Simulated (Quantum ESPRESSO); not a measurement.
# The (110) face of zinc-blende BN (14-atom slab): surface electronic structure, part 3 of 6

Aim: the bands that angle-resolved photoemission would see on the (110) face of zinc-blende BN (14-atom slab), and the vacuum level.

Quantum ESPRESSO 7.5; DFT, PBEsol, plane waves, ultrasoft GBRV pseudopotentials, scalar-relativistic.

So far, gap on the k-mesh (eV): step 2 (relaxing the atoms) 2.19.

## Step 5: Projected DOS and spectra

projwfc.x splits the states by atom and shell, which the spectra need, since each shell has its own cross section.

projwfc.in

```
&projwfc
  prefix = 'pes'
  outdir = './tmp'
  filpdos = 'pes'
  ngauss = 0
  degauss = 0.00882
  DeltaE = 0.05
  Emin = -27.67
  Emax = 14.33
/
```

On the command line:

```bash
> OMP_NUM_THREADS=1 mpirun -n 4 projwfc.x -in projwfc.in > projwfc.out
```

Output:

```text
[banner, memory and clock lines left out]
Program PROJWFC v.7.5 starts

          URL

     ./tmp/pes.save/

     IMPORTANT: XC functional enforced from input :
     Exchange-correlation= PBESOL
                           (   1   4  10   8   0   0   0)
     Any further DFT definition will be discarded
     Please, verify this is what you really want

     negative rho (up, down):  4.306E-04 0.000E+00

     Gaussian broadening (read from input): ngauss,degauss=   0    0.008820

     Calling projwave ....
     one sub-group per band group will be used

     linear algebra parallelized on   4 procs

  Problem Sizes
  natomwfc =           56
  nx       =           28
  nbnd     =           40
  nkstot   =           30
  npwx     =         1494
  nkb      =          112

     Atomic states used for projection
     (read from pseudopotential files):

     state #   1: atom   1 (N  ), wfc  1 (l=0 m= 1)
     state #   2: atom   1 (N  ), wfc  2 (l=1 m= 1)
     state #   3: atom   1 (N  ), wfc  2 (l=1 m= 2)
     state #   4: atom   1 (N  ), wfc  2 (l=1 m= 3)
     state #   5: atom   2 (B  ), wfc  1 (l=0 m= 1)
     state #   6: atom   2 (B  ), wfc  2 (l=1 m= 1)
     state #   7: atom   2 (B  ), wfc  2 (l=1 m= 2)
     state #   8: atom   2 (B  ), wfc  2 (l=1 m= 3)
     state #   9: atom   3 (B  ), wfc  1 (l=0 m= 1)
     state #  10: atom   3 (B  ), wfc  2 (l=1 m= 1)
     state #  11: atom   3 (B  ), wfc  2 (l=1 m= 2)
     state #  12: atom   3 (B  ), wfc  2 (l=1 m= 3)
     state #  13: atom   4 (N  ), wfc  1 (l=0 m= 1)
     state #  14: atom   4 (N  ), wfc  2 (l=1 m= 1)
     state #  15: atom   4 (N  ), wfc  2 (l=1 m= 2)
     state #  16: atom   4 (N  ), wfc  2 (l=1 m= 3)
     state #  17: atom   5 (B  ), wfc  1 (l=0 m= 1)
     state #  18: atom   5 (B  ), wfc  2 (l=1 m= 1)
     state #  19: atom   5 (B  ), wfc  2 (l=1 m= 2)
     state #  20: atom   5 (B  ), wfc  2 (l=1 m= 3)
     state #  21: atom   6 (N  ), wfc  1 (l=0 m= 1)
     state #  22: atom   6 (N  ), wfc  2 (l=1 m= 1)
     state #  23: atom   6 (N  ), wfc  2 (l=1 m= 2)
     state #  24: atom   6 (N  ), wfc  2 (l=1 m= 3)
     state #  25: atom   7 (B  ), wfc  1 (l=0 m= 1)
     state #  26: atom   7 (B  ), wfc  2 (l=1 m= 1)
     state #  27: atom   7 (B  ), wfc  2 (l=1 m= 2)
     state #  28: atom   7 (B  ), wfc  2 (l=1 m= 3)
     state #  29: atom   8 (N  ), wfc  1 (l=0 m= 1)
     state #  30: atom   8 (N  ), wfc  2 (l=1 m= 1)
     state #  31: atom   8 (N  ), wfc  2 (l=1 m= 2)
     state #  32: atom   8 (N  ), wfc  2 (l=1 m= 3)
[...]
state #  41: atom  11 (B  ), wfc  1 (l=0 m= 1)
     state #  42: atom  11 (B  ), wfc  2 (l=1 m= 1)
     state #  43: atom  11 (B  ), wfc  2 (l=1 m= 2)
     state #  44: atom  11 (B  ), wfc  2 (l=1 m= 3)
     state #  45: atom  12 (N  ), wfc  1 (l=0 m= 1)
     state #  46: atom  12 (N  ), wfc  2 (l=1 m= 1)
     state #  47: atom  12 (N  ), wfc  2 (l=1 m= 2)
     state #  48: atom  12 (N  ), wfc  2 (l=1 m= 3)
     state #  49: atom  13 (B  ), wfc  1 (l=0 m= 1)
     state #  50: atom  13 (B  ), wfc  2 (l=1 m= 1)
     state #  51: atom  13 (B  ), wfc  2 (l=1 m= 2)
     state #  52: atom  13 (B  ), wfc  2 (l=1 m= 3)
     state #  53: atom  14 (N  ), wfc  1 (l=0 m= 1)
     state #  54: atom  14 (N  ), wfc  2 (l=1 m= 1)
     state #  55: atom  14 (N  ), wfc  2 (l=1 m= 2)
     state #  56: atom  14 (N  ), wfc  2 (l=1 m= 3)

 k =   0.0000000000  0.0000000000  0.0000000000
==== e(   1) =   -19.64922 eV ====
     psi = 0.112*[#  29]+0.112*[#  25]+0.097*[#  17]+0.097*[#  33]+0.091*[#  21]
          +0.091*[#  37]+0.059*[#  13]+0.059*[#  45]+0.058*[#   9]+0.058*[#  41]
          +0.028*[#   5]+0.028*[#  49]+0.016*[#   6]+0.016*[#  50]+0.015*[#   1]
          +0.015*[#  53]+0.012*[#  10]+0.012*[#  42]+0.004*[#   2]+0.004*[#  54]
          +0.003*[#  18]+0.003*[#  34]+0.002*[#  14]+0.002*[#  46]
    |psi|^2 = 0.997
==== e(   2) =   -18.88104 eV ====
     psi = 0.116*[#  13]+0.116*[#  45]+0.082*[#   9]+0.082*[#  41]+0.068*[#  26]
          +0.055*[#   5]+0.055*[#  49]+0.053*[#  21]+0.053*[#  37]+0.042*[#   1]
          +0.042*[#  53]+0.041*[#  17]+0.041*[#  33]+0.037*[#  18]+0.037*[#  34]
          +0.018*[#   6]+0.018*[#  50]+0.012*[#  30]+0.007*[#   2]+0.007*[#  54]
          +0.006*[#  22]+0.006*[#  38]
    |psi|^2 = 0.996
==== e(   3) =   -17.53190 eV ====
     psi = 0.129*[#  29]+0.083*[#  18]+0.083*[#  34]+0.080*[#  13]+0.080*[#  45]
          +0.065*[#   1]+0.065*[#  53]+0.056*[#  25]+0.055*[#   5]+0.055*[#  49]
          +0.037*[#   9]+0.037*[#  41]+0.029*[#  10]+0.029*[#  42]+0.018*[#  22]
          +0.018*[#  38]+0.012*[#  21]+0.012*[#  37]+0.006*[#  14]+0.006*[#  46]
          +0.006*[#   2]+0.006*[#  54]+0.006*[#  17]+0.006*[#  33]+0.003*[#   6]
          +0.003*[#  50]+0.003*[#  28]+0.001*[#  12]+0.001*[#  44]
    |psi|^2 = 0.996
==== e(   4) =   -15.67390 eV ====
     psi = 0.144*[#  21]+0.144*[#  37]+0.102*[#   1]+0.102*[#  53]+0.077*[#  26]
          +0.071*[#  10]+0.071*[#  42]+0.049*[#   5]+0.049*[#  49]+0.033*[#  17]
          +0.033*[#  33]+0.017*[#  30]+0.016*[#  14]+0.016*[#  46]+0.013*[#  20]
          +0.013*[#  36]+0.008*[#  13]+0.008*[#  45]+0.004*[#   8]+0.004*[#  52]
          +0.003*[#   9]+0.003*[#  41]+0.002*[#   2]+0.002*[#  54]+0.002*[#   6]
          +0.002*[#  50]+0.002*[#  18]+0.002*[#  34]+0.001*[#   4]+0.001*[#  56]

    |psi|^2 = 0.996
==== e(   5) =   -14.37623 eV ====
     psi = 0.205*[#  29]+0.110*[#   1]+0.110*[#  53]+0.070*[#  21]+0.070*[#  37]
          +0.064*[#  28]+0.041*[#  10]+0.041*[#  42]+0.029*[#   5]+0.029*[#  49]
[...]
+0.001*[#  56]+0.001*[#   9]+0.001*[#  41]
    |psi|^2 = 0.996
==== e(   6) =   -14.12644 eV ====
     psi = 0.108*[#  13]+0.108*[#  45]+0.089*[#  21]+0.089*[#  37]+0.072*[#   1]
[...]
|psi|^2 = 0.995
==== e(   7) =   -14.00510 eV ====
     psi = 0.141*[#  13]+0.141*[#  45]+0.115*[#   1]+0.115*[#  53]+0.068*[#  12]
[...]
+0.004*[#  42]+0.001*[#   2]+0.001*[#  54]
    |psi|^2 = 0.996
==== e(   8) =    -8.43865 eV ====
     psi = 0.178*[#  32]+0.151*[#  24]+0.151*[#  40]+0.108*[#  16]+0.108*[#  48]
[...]
|psi|^2 = 0.999
==== e(   9) =    -7.83797 eV ====
     psi = 0.199*[#  16]+0.199*[#  48]+0.086*[#  24]+0.086*[#  40]+0.071*[#   9]
[...]
+0.001*[#  44]
    |psi|^2 = 0.998
==== e(  10) =    -7.62320 eV ====
     psi = 0.168*[#  22]+0.168*[#  38]+0.084*[#  28]+0.067*[#  14]+0.067*[#  46]
[...]
+0.003*[#  50]
    |psi|^2 = 0.995
==== e(  11) =    -7.13800 eV ====
     psi = 0.309*[#  30]+0.077*[#  20]+0.077*[#  36]+0.075*[#  26]+0.043*[#  22]
[...]
+0.028*[#  19]+0.028*[#  35]+0.015*[#  11]+0.015*[#  43]
[...]
+0.005*[#  11]+0.005*[#  43]
[...]
+0.002*[#  16]+0.002*[#  48]
[...]
+0.001*[#  36]
[...]
+0.012*[#  23]+0.012*[#  39]+0.004*[#  19]+0.004*[#  35]
[...]
+0.016*[#   7]+0.016*[#  51]
[...]
+0.010*[#  11]+0.010*[#  43]+0.002*[#   7]+0.002*[#  51]
[...]
+0.002*[#  26]
[...]
+0.002*[#  50]+0.002*[#  53]+0.001*[#  28]
[...]
+0.002*[#  53]
[...]
+0.001*[#  46]
[...]
+0.002*[#  40]+0.002*[#  26]
[...]
+0.003*[#   6]+0.003*[#  50]+0.001*[#  17]+0.001*[#  33]
[...]
+0.010*[#   7]+0.010*[#  51]+0.001*[#   3]+0.001*[#  55]
[...]
+0.002*[#  49]+0.001*[#   4]+0.001*[#  56]
[...]
+0.002*[#  41]+0.002*[#  52]+0.001*[#   4]+0.001*[#  56]
[...]
k =   0.0000000000  0.0883883201  0.0000000000
[...]
+0.001*[#  48]
[...]
+0.003*[#  50]+0.001*[#   4]+0.001*[#  56]
[...]
+0.001*[#  12]+0.001*[#  44]
[...]
+0.001*[#  22]+0.001*[#  38]
[...]
+0.002*[#  54]+0.002*[#   4]+0.002*[#  56]
[...]
+0.003*[#  36]+0.001*[#   1]+0.001*[#  53]
[...]
+0.002*[#  42]
[...]
+0.002*[#  20]+0.002*[#  36]+0.002*[#  10]+0.002*[#  42]
[...]
+0.001*[#   1]+0.001*[#  12]+0.001*[#  44]+0.001*[#  53]
[...]
+0.001*[#  56]+0.001*[#   1]+0.001*[#  53]
[...]
+0.003*[#  13]+0.003*[#  45]+0.002*[#  21]+0.002*[#  37]
[...]
+0.051*[#  11]+0.051*[#  43]+0.041*[#   7]+0.041*[#  51]
[...]
+0.023*[#  19]+0.023*[#  35]
[...]
+0.003*[#  45]+0.002*[#   9]+0.002*[#  41]
[...]
+0.003*[#  36]+0.003*[#   1]+0.003*[#  53]
[...]
+0.003*[#  41]
[...]
+0.028*[#  19]+0.028*[#  35]+0.014*[#  11]+0.014*[#  43]
[...]
+0.007*[#  11]+0.007*[#  43]
[...]
+0.002*[#  36]+0.001*[#  21]+0.001*[#  37]
[...]
+0.002*[#  29]+0.001*[#   9]+0.001*[#  41]
[...]
+0.009*[#  23]+0.009*[#  39]+0.003*[#  19]+0.003*[#  35]
[...]
+0.015*[#   7]+0.015*[#  51]
[...]
+0.001*[#  26]
[...]
+0.004*[#  37]+0.002*[#   5]+0.002*[#  49]
[...]
+0.001*[#  22]+0.001*[#  38]+0.001*[#  54]
[...]
+0.002*[#   6]+0.002*[#  50]
[...]
+0.001*[#  10]+0.001*[#  42]
[...]
+0.003*[#  49]+0.002*[#   2]+0.002*[#  54]
[...]
+0.002*[#  52]
[...]
k =   0.0000000000  0.1767766402  0.0000000000
[...]
+0.002*[#  46]
[...]
+0.001*[#  54]
[...]
+0.002*[#  46]
[...]
+0.002*[#  20]+0.002*[#  36]
[...]
+0.021*[#  19]+0.021*[#  35]
[...]
k =   0.0000000000  0.2651649603  0.0000000000
[...]
k =   0.0000000000 -0.3535532803  0.0000000000
[...]
+0.002*[#  44]+0.002*[#  48]+0.001*[#   4]+0.001*[#  56]
[...]
+0.003*[#   9]+0.003*[#  41]+0.001*[#   2]+0.001*[#  54]
[...]
+0.002*[#   1]+0.002*[#  53]+0.002*[#   6]+0.002*[#  50]
[...]
psi = 0.204*[#
[... cut ...]
*[#  39]
[...]
+0.001*[#  11]+0.001*[#  43]
[...]
+0.001*[#  52]+0.001*[#  13]
[...]
+0.001*[#  37]+0.001*[#  44]
[...]
+0.001*[#  23]+0.001*[#  39]
[...]
+0.002*[#  35]+0.002*[#  51]+0.001*[#  15]+0.001*[#  47]
[...]
+0.002*[#  17]+0.002*[#  33]+0.001*[#  47]
[...]
+0.001*[#  32]+0.001*[#  50]+0.001*[#  54]
[...]
+0.002*[#  33]
[...]
+0.001*[#  46]
[...]
+0.001*[#   3]+0.001*[#  55]
[...]
+0.002*[#  32]+0.001*[#  12]+0.001*[#  44]
[...]
+0.002*[#  51]
[...]
+0.001*[#  22]+0.001*[#  38]+0.001*[#  49]
[...]
k =  -0.5000000000  0.0000000000  0.0000000000
[...]
+0.001*[#  14]+0.001*[#  46]
[...]
+0.004*[#  54]
[...]
+0.004*[#  36]
[...]
+0.009*[#   2]+0.009*[#  54]+0.004*[#  22]+0.004*[#  38]
[...]
+0.002*[#  23]+0.002*[#  39]+0.001*[#  20]+0.001*[#  36]
[...]
+0.001*[#   9]+0.001*[#  41]
[...]
+0.003*[#  56]+0.002*[#   7]+0.002*[#  51]
[...]
+0.004*[#  34]
[...]
+0.002*[#  11]+0.002*[#  18]+0.002*[#  34]+0.002*[#  43]
[...]
+0.001*[#  18]+0.001*[#  34]+0.001*[#  46]
    |psi|^2 = 0.991
==== e(  13) =    -7.16010 eV ====
     psi = 0.258*[#  31]+0.151*[#  15]+0.151*[#  47]+0.120*[#  28]+0.061*[#  12]
[...]
+0.002*[#  24]+0.002*[#  40]
    |psi|^2 = 0.998
==== e(  14) =    -7.10426 eV ====
     psi = 0.288*[#  15]+0.288*[#  47]+0.072*[#  12]+0.072*[#  44]+0.060*[#   9]
[...]
+0.001*[#  42]
    |psi|^2 = 0.998
==== e(  15) =    -5.63736 eV ====
     psi = 0.293*[#  16]+0.293*[#  48]+0.074*[#  11]+0.074*[#  43]+0.066*[#  32]
[...]
+0.001*[#  29]
    |psi|^2 = 0.996
==== e(  16) =    -5.57968 eV ====
     psi = 0.320*[#  16]+0.320*[#  48]+0.081*[#  11]+0.081*[#  43]+0.029*[#   5]
[...]
+0.005*[#  46]+0.001*[#  23]+0.001*[#  39]
    |psi|^2 = 0.996
==== e(  17) =    -5.06216 eV ====
     psi = 0.308*[#  24]+0.308*[#  40]+0.086*[#  19]+0.086*[#  35]+0.073*[#  25]
[...]
+0.002*[#  21]+0.002*[#  37]+0.001*[#  15]+0.001*[#  47]
    |psi|^2 = 0.997
==== e(  18) =    -4.94694 eV ====
     psi = 0.585*[#  32]+0.164*[#  27]+0.048*[#  18]+0.048*[#  34]+0.028*[#  16]
          +0.028*[#  48]+0.021*[#  17]+0.021*[#  33]+0.008*[#  11]+0.008*[#  43]
          +0.005*[#  20]+0.005*[#  36]+0.004*[#  14]+0.004*[#  46]+0.004*[#   8]
          +0.004*[#  52]+0.002*[#   6]+0.002*[#  50]+0.002*[#   5]+0.002*[#  49]

    |psi|^2 = 0.998
==== e(  19) =    -4.68713 eV ====
     psi = 0.303*[#  24]+0.303*[#  40]+0.086*[#  19]+0.086*[#  35]+0.075*[#  26]
          +0.025*[#   9]+0.025*[#  41]+0.014*[#   4]+0.014*[#  56]+0.012*[#  12]
          +0.012*[#  44]+0.010*[#  10]+0.010*[#  42]+0.003*[#   2]+0.003*[#  54]
          +0.003*[#   7]+0.003*[#  15]+0.003*[#  47]+0.003*[#  51]+0.002*[#  22]
          +0.002*[#  38]+0.001*[#  21]+0.001*[#  37]
    |psi|^2 = 0.998
==== e(  20) =    -4.58454 eV ====
     psi = 0.173*[#  22]+0.173*[#  38]+0.142*[#  28]+0.094*[#  31]+0.083*[#  12]
          +0.083*[#  44]+0.054*[#  15]+0.054*[#  47]+0.020*[#   2]+0.020*[#  54]
          +0.018*[#   4]+0.018*[#  56]+0.010*[#  24]+0.010*[#  40]+0.009*[#   7]
          +0.009*[#  51]+0.007*[#  10]+0.007*[#  42]+0.0
```

Elapsed: 1.7 s, on 4 MPI ranks of Arm Neoverse V1, shared host.

Numbers from this step:

| Item | Value |
| --- | --- |
| zero of energy | valence-band maximum |
| gap from the DOS mesh | 2.194 eV |
| share of occupied states in no projected shell | 0.0043 of the occupied states in the window |

The DOS has structure finer than the step of the table below, so its rows give means over 1 eV, whole bins alone (the curve runs from -20.6 to 8.78 eV). Peaks (eV: height): total -4.8: 6.96, -3.7: 7.24, -3.3: 6.79, -0.3: 7.77; N 2p -4.8: 4.57, -3.7: 4.94, -3.3: 4.77, -0.3: 6.81; B 2p -4.8: 1.85, -3.7: 1.96, 4.7: 2.73, 8.2: 2.19; B 2s -15.7: 0.544, -9.5: 0.483, -8.5: 1.13, -8.0: 0.860; N 2s -17.8: 1.10, -15.8: 2.59, -15.3: 2.56, -14.6: 3.01.

DOS against E, zero at the valence-band maximum; means over each step; values in states/eV/cell:

| E (eV) | total | N 2p | B 2p | B 2s | N 2s |
| --- | --- | --- | --- | --- | --- |
| -20 | 0.499 | 0.0169 | 0.0906 | 0.182 | 0.208 |
| -19 | 1.11 | 0.0616 | 0.295 | 0.291 | 0.454 |
| -18 | 1.73 | 0.114 | 0.510 | 0.343 | 0.751 |
| -17 | 2.15 | 0.133 | 0.666 | 0.316 | 1.02 |
| -16 | 3.68 | 0.165 | 1.12 | 0.412 | 1.97 |
| -15 | 4.22 | 0.121 | 1.41 | 0.228 | 2.44 |
| -14 | 0.617 | 0.0112 | 0.225 | 0.00924 | 0.368 |
| -13 | 0 | 0 | 0 | 0 | 0 |
| -12 | 0 | 0 | 0 | 0 | 0 |
| -11 | 0.192 | 0.113 | 0.0419 | 0.0334 | 0.00265 |
| -10 | 1.59 | 0.913 | 0.372 | 0.239 | 0.0585 |
| -9 | 3.49 | 2.08 | 0.732 | 0.520 | 0.143 |
| -8 | 4.35 | 2.66 | 0.779 | 0.625 | 0.258 |
| -7 | 3.22 | 2.00 | 0.740 | 0.316 | 0.142 |
| -6 | 4.84 | 3.05 | 1.20 | 0.383 | 0.182 |
| -5 | 5.30 | 3.45 | 1.47 | 0.239 | 0.120 |
| -4 | 6.02 | 4.05 | 1.63 | 0.205 | 0.107 |
| -3 | 5.27 | 3.76 | 1.33 | 0.102 | 0.0578 |
| -2 | 3.33 | 2.52 | 0.701 | 0.0518 | 0.0425 |
| -1 | 1.51 | 1.23 | 0.171 | 0.0170 | 0.0706 |
| 0 | 2.88 | 2.54 | 0.168 | 0.0139 | 0.126 |
| 1 | 0 | 0 | 0 | 0 | 0 |
| 2 | 0.0539 | 0.00276 | 0.0440 | 0.00152 | 0.00408 |
| 3 | 0.553 | 0.0643 | 0.430 | 0.0200 | 0.0257 |
| 4 | 1.45 | 0.191 | 1.09 | 0.0923 | 0.0501 |
| 5 | 2.10 | 0.293 | 1.46 | 0.139 | 0.122 |
| 6 | 1.14 | 0.0697 | 0.522 | 0.0549 | 0.208 |
| 7 | 2.33 | 0.187 | 0.848 | 0.0837 | 0.309 |
| 8 | 4.28 | 0.478 | 1.64 | 0.194 | 0.463 |

Sums over each group's atoms; a table of it gives point samples, which can step over narrow peaks. DOS of the group against E, zero at the valence-band maximum; 7 of 20 lines; values in states/eV:

| E (eV) | other layers: N 2p | inner group: N 2p | layer 1: N 2p | layer 3: N 2p | layer 2: N 2p | inner group: B 2p | other layers: B 2p |
| --- | --- | --- | --- | --- | --- | --- | --- |
| -20 | 0.00407 | 0.00387 | 0.00213 | 0.00194 | 0.00194 | 0.0232 | 0.0213 |
| -19 | 0.0176 | 0.0250 | 0.00897 | 0.0116 | 0.00864 | 0.128 | 0.0796 |
| -18 | 0.0305 | 0.0364 | 0.0143 | 0.0229 | 0.0162 | 0.167 | 0.125 |
| -17 | 0.0365 | 0.0391 | 0.0166 | 0.0210 | 0.0199 | 0.231 | 0.155 |
| -16 | 0.0458 | 0.0438 | 0.0207 | 0.0166 | 0.0251 | 0.345 | 0.274 |
| -15 | 0.0415 | 0.0229 | 0.0235 | 0.0114 | 0.0180 | 0.343 | 0.423 |
| -14 | 3.4e-4 | 2.2e-5 | 3.1e-4 | 2.0e-5 | 3.1e-5 | 0.00449 | 0.00723 |
| -13 | 0 | 0 | 0 | 0 | 0 | 0 | 0 |
| -12 | 0 | 0 | 0 | 0 | 0 | 0 | 0 |
| -11 | 0.00918 | 0.0207 | 0.00341 | 0.0131 | 0.00577 | 0.00722 | 0.00477 |
| -10 | 0.235 | 0.363 | 0.0720 | 0.189 | 0.163 | 0.137 | 0.107 |
| -9 | 0.488 | 0.643 | 0.132 | 0.332 | 0.356 | 0.253 | 0.193 |
| -8 | 1.01 | 0.896 | 0.335 | 0.466 | 0.679 | 0.272 | 0.326 |
| -7 | 0.673 | 0.516 | 0.278 | 0.289 | 0.395 | 0.206 | 0.225 |
| -6 | 0.854 | 0.921 | 0.352 | 0.399 | 0.502 | 0.399 | 0.336 |
| -5 | 0.898 | 1.04 | 0.351 | 0.566 | 0.547 | 0.444 | 0.386 |
| -4 | 1.04 | 1.22 | 0.561 | 0.591 | 0.482 | 0.407 | 0.475 |
| -3 | 0.873 | 1.15 | 0.408 | 0.645 | 0.465 | 0.398 | 0.319 |
| -2 | 0.478 | 0.852 | 0.212 | 0.402 | 0.267 | 0.204 | 0.143 |
| -1 | 0.294 | 0.0636 | 0.250 | 0.0439 | 0.0440 | 0.0152 | 0.0461 |
| 0 | 0.717 | 0.155 | 0.592 | 0.110 | 0.125 | 0.0133 | 0.0352 |
| 1 | 0 | 0 | 0 | 0 | 0 | 0 | 0 |
| 2 | 3.5e-4 | 1.2e-4 | 1.2e-4 | 1.0e-4 | 2.3e-4 | 7.8e-4 | 0.00851 |
| 3 | 0.0314 | 0.00960 | 0.0205 | 0.00332 | 0.0109 | 0.0120 | 0.221 |
| 4 | 0.111 | 0.0208 | 0.0675 | 0.00655 | 0.0438 | 0.0278 | 0.663 |
| 5 | 0.134 | 0.0237 | 0.104 | 0.00450 | 0.0305 | 0.0466 | 0.619 |
| 6 | 0.0159 | 0.0162 | 0.00441 | 0.00692 | 0.0115 | 0.187 | 0.110 |
| 7 | 0.0378 | 0.0470 | 0.0192 | 0.0200 | 0.0187 | 0.263 | 0.185 |
| 8 | 0.130 | 0.196 | 0.0565 | 0.0938 | 0.0738 | 0.725 | 0.386 |

Simulated valence spectra by photon energy, shown to 13 eV, since a deeper line would dwarf them at some energies; the 100 % can be that line's tail at the edge; this run's widths, added to any smearing of the DOS itself: Gaussian 0.2 eV, Lorentzian 0.05 eV plus 0.05 an eV of depth. Intensity against binding energy, zero at the valence-band maximum; values in % of the maximum within 13 eV:

| binding energy (eV) | 21.2 eV | 60 eV | 100 eV | 1486.7 eV | 5414.7 eV |
| --- | --- | --- | --- | --- | --- |
| -1 | 1.12 | 0.998 | 1.07 | 1.72 | 1.72 |
| 0 | 36.5 | 36.0 | 36.0 | 30.2 | 26.0 |
| 1 | 17.4 | 16.2 | 16.5 | 17.9 | 16.6 |
| 2 | 48.7 | 36.3 | 37.9 | 27.7 | 20.4 |
| 3 | 71.9 | 53.4 | 55.0 | 38.5 | 27.8 |
| 4 | 80.3 | 61.0 | 63.2 | 58.5 | 48.9 |
| 5 | 70.1 | 52.3 | 55.0 | 57.1 | 49.4 |
| 6 | 59.6 | 46.5 | 50.0 | 69.4 | 65.2 |
| 7 | 43.4 | 34.9 | 38.1 | 60.2 | 57.9 |
| 8 | 53.4 | 44.1 | 50.0 | 99.3 | 99.4 |
| 9 | 38.8 | 30.5 | 34.6 | 63.9 | 62.3 |
| 10 | 19.5 | 15.4 | 17.7 | 35.6 | 35.4 |
| 11 | 4.78 | 4.30 | 5.26 | 15.9 | 17.1 |
| 12 | - | 2.31 | 3.33 | 17.9 | 20.5 |

(Part 3 of 6 ends here.)

[Logs are printed without paths, hosts, clocks, repeated set-up lines and the standing remarks that a program may print on its own settings, such as how far it seeks lower states.]

[Hosts, paths, dates, database ids (printed as entryN), source tags and the programs' standing remarks are cut or masked in the printed files.]

[Maps of the electrostatic potential energy from the unnamed code leave out the sawtooth potential of an applied field or a dipole correction, so their vacuum need not be flat; work functions include it.]
